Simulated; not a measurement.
## A ladder of settings on HfO2(111) slab (54 atoms)

One fixed geometry of HfO2(111) slab (54 atoms) is solved on a ladder of settings. A setting counts as converged where the r.m.s. difference of forces stays under 1 % of the r.m.s. force.

Program: an electronic-structure code. Level of theory: Kohn-Sham DFT, PBE, PAW (set soft_2), plane waves. Results are calculated unless marked as measured.

### 1. The structure

The cell holds 54 atoms: 18 Hf and 36 O. Cell: a = 10.776 Å, b = 7.184 Å, c = 17.332 Å, α = 90.0°, β = 90.0°, γ = 120.0°. It derives from HfO2 (fluorite-type). Fluorite-type HfO2 (a = 5.08 Å), (111) slab of 3 repeat layers, 3 x 2 surface cells, 10 Å of vacuum; not relaxed, displaced by a Gaussian of 0.02 Å. Vacuum lies along c.

Before any run, some limits are plain. Beside vacuum, support functions can miss their usual error bounds without a warning. Spin–orbit coupling is left out, which matters for the levels of the heavy elements.

### 2. Plane-wave single point

This run is the reference for what follows, at a cutoff of 420 eV.

Input file input.yaml:

```yaml
crystal:
  lattice:
    - [10.77631, 0.0, 0.0]
    - [-3.5921, 6.2217, 0.0]
    - [0.0, 0.0, 17.33235]
  atoms:
    - { symbol: Hf, position: [0.33048, 0.49275, 0.33101] }
    - { symbol: O, position: [0.22052, 0.66148, 0.28779] }
    - { symbol: O, position: [0.44431, 0.82591, 0.37359] }
    - { symbol: Hf, position: [0.44657, 0.83904, 0.49977] }
    - { symbol: O, position: [0.33503, 0.49781, 0.456] }
    - { symbol: O, position: [0.22517, 0.66837, 0.54131] }
    - { symbol: Hf, position: [0.22596, 0.67333, 0.66869] }
    - { symbol: O, position: [0.4457, 0.83366, 0.62635] }
    - { symbol: O, position: [0.99649, 0.50489, 0.7105] }
    - { symbol: Hf, position: [0.33023, 0.99591, 0.3309] }
    - { symbol: O, position: [0.22357, 0.16836, 0.28818] }
    - { symbol: O, position: [0.4449, 0.33176, 0.37332] }
    - { symbol: Hf, position: [0.44609, 0.33575, 0.49931] }
    - { symbol: O, position: [0.3334, 0.00431, 0.45827] }
    - { symbol: O, position: [0.22138, 0.16501, 0.54085] }
    - { symbol: Hf, position: [0.22125, 0.16526, 0.66702] }
    - { symbol: O, position: [0.44436, 0.33128, 0.62524] }
    - { symbol: O, position: [0.0027, 0.00263, 0.71006] }
    - { symbol: Hf, position: [0.6621, 0.49501, 0.33015] }
    - { symbol: O, position: [0.55467, 0.6643, 0.28761] }
    - { symbol: O, position: [0.77638, 0.8336, 0.37549] }
    - { symbol: Hf, position: [0.77835, 0.83215, 0.50095] }
    - { symbol: O, position: [0.66795, 0.49889, 0.45655] }
    - { symbol: O, position: [0.55804, 0.66737, 0.54189] }
    - { symbol: Hf, position: [0.55728, 0.67004, 0.66809] }
    - { symbol: O, position: [0.77838, 0.83809, 0.62643] }
    - { symbol: O, position: [0.3304, 0.4985, 0.71186] }
    - { symbol: Hf, position: [0.66674, 0.00282, 0.33101] }
    - { symbol: O, position: [0.55885, 0.17378, 0.28988] }
    - { symbol: O, position: [0.77786, 0.33425, 0.37375] }
    - { symbol: Hf, position: [0.77656, 0.33296, 0.50028] }
    - { symbol: O, position: [0.66451, 0.00222, 0.45613] }
    - { symbol: O, position: [0.55591, 0.16115, 0.54025] }
    - { symbol: Hf, position: [0.55528, 0.16887, 0.66999] }
    - { symbol: O, position: [0.7821, 0.33768, 0.62653] }
    - { symbol: O, position: [0.33541, 0.99717, 0.71226] }
    - { symbol: Hf, position: [0.99704, 0.4997, 0.33015] }
    - { symbol: O, position: [0.88936, 0.6653, 0.2885] }
    - { symbol: O, position: [0.11203, 0.83211, 0.37351] }
    - { symbol: Hf, position: [0.11187, 0.83205, 0.49948] }
    - { symbol: O, position: [0.00032, 0.50423, 0.45789] }
    - { symbol: O, position: [0.8881, 0.66128, 0.54346] }
    - { symbol: Hf, position: [0.89041, 0.66858, 0.66833] }
    - { symbol: O, position: [0.11116, 0.83902, 0.62769] }
    - { symbol: O, position: [0.66734, 0.49803, 0.71143] }
    - { symbol: Hf, position: [0.99943, 0.00015, 0.33096] }
    - { symbol: O, position: [0.88834, 0.16301, 0.28813] }
    - { symbol: O, position: [0.11459, 0.33442, 0.37134] }
    - { symbol: Hf, position: [0.11349, 0.33828, 0.50028] }
    - { symbol: O, position: [0.99777, 0.99497, 0.45666] }
    - { symbol: O, position: [0.88569, 0.16035, 0.54193] }
    - { symbol: Hf, position: [0.8853, 0.1635, 0.66953] }
    - { symbol: O, position: [0.11328, 0.33695, 0.62807] }
    - { symbol: O, position: [0.66376, 0.99845, 0.71138] }
kpoints:
  mp_grid: { grid: [1, 2, 1] }
hamiltonian:
  xc: pbe
scf:
  occupations: { method: fixed }
output:
  forces: true
  populations: true
  dos:
    method: { smearing: { sigma: 0.1 } }
    de: 0.1
    projected: { site_lists: { Hf: [Hf], O: [O] } }
  eigenvalues: true
  write_density: true
  write_potential: true
  volumetric_format: npy
```

Run with:

```sh
> dft run input.yaml --threads 4 --pin off --max-ram 8192MiB --backend cpu --events-out ev --progress --plain --runs-dir out
```

Numbers of over 12 decimals in the logs are rounded to 6 here.

Output:

```text
Engine: dft, aarch64-unknown-linux-gnu
Pseudopotentials: kind: paw
Pseudopotential: Hf, paw, valence charge 26, recommended cutoff 420 eV (normal), Hf.paw
Pseudopotential: O, paw, valence charge 6, recommended cutoff 420 eV (normal), O.paw
[... 5 lines on functional and potentials left out ...]
Crystal: 54 atoms, lattice volume = 1162.082 Å³
Basis set: ecut = 420 eV, 22611 PW (Γ), exchange–correlation on 150×100×240 points (8 copies of the dense FFT grid, shifted against one another)
Bands: 411, of which v1, the nominal top of the filled ones, is band 342 counted from 1 (341 counted from 0)
Symmetry: 1 space group operations
Space group: P1 (ITA 1), of the structure as read, at distance tolerance 1.1e-4 Å
k-points: 2
[... 5 lines on functional and potentials left out ...]
Initial density: superposition of atomic densities (neutral atoms: chi_scale 0, normalization atom), corrected by the library's trained network
Initial wavefunctions: pseudopotential atomic-orbital guess
Functional: x = pbe(κ = 0.804, μ = 0.219515), c = pbe(β = 0.066725)
SCF iter   1: F=—  HF=-303497.532299 eV  |F-HF|=—  |Δ(HF+E_count)|=         —  Δρ=3.14e-3  dr2=1.11e-1  ethr=1.77e-3  ⟨swp⟩=4.5  Hψ=2694  notcnv=0  defer=125
preconditioner: auto → Resta (q_TF=auto, 2.498 Å⁻¹)  ε∞=3.5  [insulator: Δε(μ)=4.175 eV  Ē_g=17.560 eV  n_scr=304 (ndim 8)  ℏωp=27.7 eV  f_vac=0.466  ε∞_Penn≈3.5  vacuum switching on, ρ_ref=2.2e-2 e/Å³]
SCF iter   2: F=—  HF=-303497.567928 eV  |F-HF|=—  |Δ(HF+E_count)|=   3.56e-2  Δρ=1.73e-3  dr2=2.03e-2  ethr=1.63e-5  ⟨swp⟩=3.0  Hψ=1711  notcnv=0  defer=134
SCF iter   3: F=—  HF=-303497.568301 eV  |F-HF|=—  |Δ(HF+E_count)|=   3.73e-4  Δρ=7.15e-4  dr2=4.68e-3  ethr=2.97e-6  ⟨swp⟩=2.0  Hψ=1195  notcnv=0  defer=134
SCF iter   4: F=—  HF=-303497.570856 eV  |F-HF|=—  |Δ(HF+E_count)|=   2.55e-3  Δρ=3.13e-4  dr2=8.96e-4  ethr=6.84e-7  ⟨swp⟩=2.0  Hψ=1228  notcnv=0  defer=134
SCF iter   5: F=—  HF=-303497.571192 eV  |F-HF|=—  |Δ(HF+E_count)|=   3.36e-4  Δρ=9.99e-5  dr2=1.19e-4  ethr=1.31e-7  ⟨swp⟩=2.0  Hψ=1381  notcnv=0  defer=129
SCF iter   6: F=—  HF=-303497.571174 eV  |F-HF|=—  |Δ(HF+E_count)|=   1.78e-5  Δρ=3.83e-5  dr2=1.83e-5  ethr=1.74e-8  ⟨swp⟩=3.0  Hψ=1293  notcnv=0  defer=123
SCF iter   7: F=—  HF=-303497.572730 eV  |F-HF|=—  |Δ(HF+E_count)|=   1.56e-3  Δρ=1.69e-5  dr2=2.84e-6  ethr=2.68e-9  ⟨swp⟩=2.0  Hψ=1442  notcnv=0  defer=125
SCF iter   8: F=—  HF=-303497.572732 eV  |F-HF|=—  |Δ(HF+E_count)|=   1.61e-6  Δρ=6.12e-6  dr2=3.45e-7  ethr=4.16e-10  ⟨swp⟩=2.5  Hψ=1384  notcnv=0  defer=125
SCF iter   9: F=—  HF=-303497.572732 eV  |F-HF|=—  |Δ(HF+E_count)|=   4.97e-7  Δρ=3.25e-6  dr2=1.06e-7  ethr=1.46e-11  ⟨swp⟩=21.5  Hψ=8615  notcnv=0
SCF iter  10: F=-303497.572732 eV  HF=-303497.572732 eV  |F-HF|=4.66e-9  |Δ(HF+E_count)|=  3.49e-10  Δρ=1.35e-6  dr2=1.85e-8  ethr=1.46e-11  ⟨swp⟩=11.0  Hψ=6454  notcnv=0
SCF 1 converged in 10 iterations: F = -303497.572732 eV  dr2 = 1.85e-8
  greatest PAW one-centre occupation: 0.999 electrons in one spin orbital (limit 2), on the Hf atom at site 30 (counted from 0), in its partial waves of l = 3
WARN: The output density's exchange-correlation potential varies sharply where the density is thin. Do not read a vacuum level from v_tot or v_xc, or from such a field of the output density. On a cell that repeats whose density bears no net charge and no dipole along the vacuum's axis use v_es (v_loc + v_h of the components); [...]
SCF converged after 10 iterations
Free energy (F): -303497.572732 eV
Harris-Foulkes:  -303497.572732 eV  (|F-HF|=4.66e-9)
Internal energy: -303497.572732 eV  (E = F + TS)
E sigma→0 (E₀):  -303497.572732 eV
Fermi energy:    4.855770 eV
--- Per-component energies (eV) ---
  E_band       = -6545.717557
  E_kinetic    = 13825.748878
  E_local      = -577400.628650  (includes V_loc(G=0)·N_el)
  E_nonlocal   = -20658.756387
  E_hartree    = 280715.613743
  E_xc         = -8039.022975
  E_vxc        = -8158.334836  (∫ρ·V_xc dr)
  E_paw        = -130355.636100  (= ΣΔE_a)
  E_vpaw       = 24414.934080  (= ΣTr[D̂ρ^β])
  E_aug_tail   = 0.089166  (compensation charges beyond the density's cutoff)
  E_ewald      = 138415.019593
  E_smearing   = -0.000000  (= −TS)
  E_closure    = 0.000000  (closes the sum)
  Σ components = -303497.572732   (vs F -303497.572732, Δ=0.00e0)
--- Forces (eV/Å), atoms counted from 1 ---
  atom   1  Hf     0.22801511     0.58642441     0.55312277
  atom   2  O     -0.13926749     0.44858879    -0.63353720
  atom   3  O     -0.58786320     0.61625017     0.06525760
  atom   4  Hf     0.27440544    -0.30339185    -0.48100934
  atom   5  O     -0.23660507    -0.09175515     0.17218814
  atom   6  O     -0.26925056    -0.04574896     0.50750072
  atom   7  Hf    -0.01389087    -0.60169192    -0.49787783
  atom   8  O     -0.03623629    -0.06931574    -0.29735455
  atom   9  O      0.49097778    -0.06087966     0.76147907
  atom  10  Hf     0.22064983    -0.12318898     0.87521923
  atom  11  O      0.17059504    -0.50626329    -0.71822500
  atom  12  O     -0.06092187    -0.15774418     0.21535549
  atom  13  Hf    -0.08950637    -0.00829679    -0.17219635
  atom  14  O      0.21906121    -0.37988920    -0.62970735
[...]
atom  53  O     -0.37333739    -0.08958881    -0.81855284
  atom  54  O      0.19465017     0.12692054     0.72825444
  max |Σ_I F_I| component: 7.20e-6 eV/Å
--- Band table (eV) ---
  k-point 0: bands = ["-56.2852", "-56.2750", "-56.2704", "-56.2699", [... 395 levels ...], "12.0814", "12.0992", "12.1387", "12.1887", "12.2078", "12.3209", "12.4433", "12.4758", "12.4918", "12.4997", "12.7190", "12.7822"]
  k-point 1: bands = ["-56.2851", "-56.2731", "-56.2723", "-56.2699", [... 395 levels ...], "12.2219", "12.2489", "12.2705", "12.3701", "12.4052", "12.4630", "12.4802", "12.5070", "12.5329", "12.5559", "12.5721", "12.5949"]
--- Löwdin populations: 54 sites ---
  site symbol       q [e]
     0     Hf     24.4783
     1      O      6.7468
     2      O      6.6965
[...]
53      O      6.7324
  spilling = 0.002773 (of n_electrons = 684.000000)
```

Elapsed: 58 s, on 4 threads of Arm Neoverse V2, shared host; peak memory 4.1 GiB.

The program notes that the exchange-correlation potential is rough where the density is thin.

Read from the output:

- free energy: -303497.5727 eV
- free energy per atom: -5620.3254 eV/atom
- SCF cycles: 10
- r.m.s. force component: 0.4242 eV/Å
- longest force: 1.207 eV/Å
- Fermi energy: 4.856 eV
- gap (highest filled to lowest empty level): 4.118 eV
- potential in mid-vacuum, over the Fermi level: 6.399 eV
- potential 4.5 Å over the upper face: 6.396 eV
- potential 4.5 Å under the lower face: 6.401 eV
- spilling of the projection: 0.002773

The r.m.s. force component of 0.42 eV/Å sets the scale for the differences below.

### 3. Support functions low

The cell is solved in localised support functions.

This step: Kohn-Sham DFT, PBE, PAW (set soft_2), localised support functions (low).

input.yaml, the sections that differ from step 2:

```yaml
scf:
  occupations: { method: fixed }
  eigensolver: { kind: { support_functions: { accuracy: low } } }
  mixing: { beta: 0.4 }
  max_iter: 150
output:
  forces: true
  eigenvalues: true
# crystal, kpoints, hamiltonian: as in step 2
```

Output:

```text
Warning: scf.eigensolver.kind.support_functions: disabling space-group detection — the functions' gradient is summed over unrotated k-points, so no spatial operation reduces the k-mesh or symmetrises the density; time reversal is kept, so that k and −k are solved as one point where they differ and the mesh holds both, and exact exchange and, on two spinor components, a DFT+U term hold to it where the run has them: [...]
settings of this run that can trade accuracy for cost: scf.eigensolver.kind.support_functions; scf.eigensolver.kind.support_functions.accuracy: low [...]
[...]
Crystal: 54 atoms, lattice volume = 1162.082 Å³
Basis set: ecut = 420 eV, 22611 PW (Γ), exchange–correlation on 150×120×250 points (8 copies of the dense FFT grid, shifted against one another)
Bands: 411, of which v1, the nominal top of the filled ones, is band 342 counted from 1 (341 counted from 0)
Symmetry: 1 space group operations
k-points: 2
[...]
SCF iter   1: F=—  HF=-303560.553754 eV  |F-HF|=—  |Δ(HF+E_count)|=         —  Δρ=1.58e-1  dr2=3.05e2  ethr=1.00e-1
[...]
SCF iter  14: F=—  HF=-303497.907496 eV  |F-HF|=—  |Δ(HF+E_count)|=   1.50e-3  Δρ=3.23e-5  dr2=7.47e-6  ethr=1.64e-9  κ⁻¹=1.9e-6(r=7)
SCF iter  15: F=-303497.908829 eV  HF=-303497.908828 eV  |F-HF|=1.78e-6  |Δ(HF+E_count)|=   1.33e-3  Δρ=1.66e-5  dr2=1.77e-6  ethr=1.09e-9
SCF 1 converged in 15 iterations: F = -303497.933332 eV  dr2 = 1.77e-6
[...]
SCF converged after 15 iterations
Stability not checked: this state was not tested for a lower state beside it, because the mixer in use, unlike msr1, does not test its closes by its own steps (another_mixer; see scf.mixing.algorithm and scf.lower_state_search)
Free energy (F): -303497.933332 eV
[...]
Internal energy: -303497.933332 eV  (E = F + TS)
E sigma→0 (E₀):  -303497.933332 eV
Fermi energy:    4.856360 eV
[...]
Σ components = -303497.933332   (vs F -303497.933332, Δ=0.00e0)
--- Forces (eV/Å), atoms counted from 1 ---
  atom   1  Hf     0.22833529     0.58768442     0.55575698
  atom   2  O     -0.13939141     0.44969776    -0.63105631
  atom   3  O     -0.58889808     0.61744237     0.06430024
  atom   4  Hf     0.27475500    -0.30493563    -0.48011800
[...]
atom  54  O      0.19551343     0.12707216     0.72571568
  max |Σ_I F_I| component: 3.69e-3 eV/Å
--- Band table (eV) ---
[...]
```

Run time: 4.6 min. Hardware: 4 threads; peak memory 4.1 GiB.

The program notes that the band table was not solved further than the SCF left it and it switched symmetry off.

Keys that differ from the reference: support_functions.accuracy = "low", scf.max_iter = 150 and scf.mixing.beta = 0.4.

Forces differ from the reference by 1.2 meV/Å r.m.s., 0.29 % of their size, well within a tolerance of 1 %; the energy by -6.7 meV/atom. It took 4.6 min and 15 cycles; the reference's time can't be set against it, since the two runs asked for unlike analyses.

### 4. Functional RPBE

This functional strengthens the gradient correction of exchange, which tends to weaken binding against PBE.

This step: Kohn-Sham DFT, RPBE, PAW (set soft_2), plane waves.

input.yaml, the sections that differ from step 3:

```yaml
hamiltonian:
  xc: rpbe
scf:
  occupations: { method: fixed }
output:
  forces: true
  populations: true
  dos:
    method: { smearing: { sigma: 0.1 } }
    de: 0.1
    projected: { site_lists: { Hf: [Hf], O: [O] } }
  eigenvalues: true
# crystal, kpoints: as in step 3
```

Output:

```text
[...]
Crystal: 54 atoms, lattice volume = 1162.082 Å³
Basis set: ecut = 420 eV, 22611 PW (Γ), exchange–correlation on 150×100×240 points (8 copies of the dense FFT grid, shifted against one another)
Bands: 411, of which v1, the nominal top of the filled ones, is band 342 counted from 1 (341 counted from 0)
Symmetry: 1 space group operations
[...]
k-points: 2
[...]
SCF iter   1: F=—  HF=-303783.045051 eV  |F-HF|=—  |Δ(HF+E_count)|=         —  Δρ=5.01e-3  dr2=3.23e-1  ethr=1.77e-3  ⟨swp⟩=4.5  Hψ=2644  notcnv=0  defer=126
[...]
SCF iter   9: F=—  HF=-303783.054857 eV  |F-HF|=—  |Δ(HF+E_count)|=   1.83e-6  Δρ=6.49e-6  dr2=4.02e-7  ethr=1.19e-10  ⟨swp⟩=3.0  Hψ=1601  notcnv=0  defer=119
SCF iter  10: F=-303783.054857 eV  HF=-303783.054857 eV  |F-HF|=5.95e-8  |Δ(HF+E_count)|=   4.19e-8  Δρ=2.99e-6  dr2=9.11e-8  ethr=1.46e-11  ⟨swp⟩=14.0  Hψ=4901  notcnv=0
SCF 1 converged in 10 iterations: F = -303783.054857 eV  dr2 = 9.11e-8
[...]
SCF converged after 10 iterations
Free energy (F): -303783.054857 eV
[...]
Internal energy: -303783.054857 eV  (E = F + TS)
E sigma→0 (E₀):  -303783.054857 eV
Fermi energy:    5.012909 eV
[...]
Σ components = -303783.054857   (vs F -303783.054857, Δ=0.00e0)
--- Forces (eV/Å), atoms counted from 1 ---
  atom   1  Hf     0.23558810     0.60016093     0.41200157
  atom   2  O     -0.13921154     0.45429407    -0.85422638
  atom   3  O     -0.59716803     0.62362503     0.05828363
  atom   4  Hf     0.27553673    -0.31784738    -0.48758177
[...]
atom  54  O      0.19627034     0.12910525     0.94962194
  max |Σ_I F_I| component: 1.51e-5 eV/Å
--- Band table (eV) ---
[...]
--- Löwdin populations: 54 sites ---
  site symbol       q [e]
     0     Hf     24.4562
     1      O      6.7588
     2      O      6.7067
[...]
53      O      6.7442
  spilling = 0.002773 (of n_electrons = 684.000000)
```

The job ended after 48 s (4 threads; peak memory 4.1 GiB).

Forces differ from the reference by 71 meV/Å r.m.s., 17 % of their size; the gap by +0.081 eV.

(Continued in part 2 of 3.)

[Logs are printed without paths, hosts, clocks, repeated set-up lines and the standing remarks that a program may print on its own settings, such as how far it seeks lower states.]

[Hosts, paths, dates, database ids (printed as entryN), source tags and the programs' standing remarks are cut or masked in the printed files.]
